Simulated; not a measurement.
Records of electronic-structure calculations. Some values are withheld and marked by numbers in brackets.

## PbO (model cell, started as zinc blende): phonons and vibrational spectra

Symmetry: F-43m, No. 216, cubic system. The conventional cell has a = 5.572 Å, b = 5.572 Å, c = 5.572 Å, α = 90.00°, β = 90.00°, γ = 90.00°. Nearest to Pb lie 4 O at 2.41 Å. Nearest to O lie 4 Pb at 2.41 Å. Farther neighbours and most contacts between anions are not listed.

* method: DFT PBEsol, scalar-relativistic, plane waves, PAW
* program: unnamed code
* settings of one run: cutoff 420 eV, 12×12×12 k-mesh, 4×4×4 q-mesh, fixed occupations
* cost: 4 runs, 2.4 min in all on 4 threads of Intel Xeon 6975P-C (Granite Rapids), shared host (the runs of this entry)
* notes: The structure was built from a prototype and need not be the compound’s stable phase. The program’s warnings: phonon interpolation lacks quadrupole term and vibrations at or below zero. The program warns that the interpolation holds no quadrupole term, so branches close to Γ can be off in this crystal. Spin-orbit coupling is left out, which can matter for the heavy elements here. The starting cell was built on a prototype and not taken from a measurement, so the phase need not exist. These are harmonic frequencies at zero temperature: anharmonic shifts, linewidths and thermal expansion are left out.
* space group after relaxation (within 0.01 Å): F-43m
* volume per atom: 21.6 Å³
* gap on the k-mesh: 0.312 eV
* highest optical mode at the zone centre (no LO-TO term): 252 cm⁻¹
* top of the zone-centre spectrum with the field: [1]
* lowest optical zone-centre mode: 252 cm⁻¹
* mean high-frequency dielectric constant: 8.72
* mean static dielectric constant: 14.1
* largest Born charge (third of the trace): 2.13 e
* lowest mode on the q mesh (acoustic modes at Γ apart): -141 cm⁻¹
* highest frequency on the path or at a solved wavevector: 348 cm⁻¹
* imaginary modes on the 4×4×4 q mesh: yes

Fill in the bracketed values.

[1] top of the zone-centre spectrum with the field (PbO (model cell, started as zinc blende)): 322 cm⁻¹. With the macroscopic field of the longitudinal modes the top of the zone-centre spectrum lies at 322 cm⁻¹, against 252 cm⁻¹ without it.

[Hosts, paths, dates, database ids (printed as entryN), source tags and the programs' standing remarks are cut or masked in the printed files.]
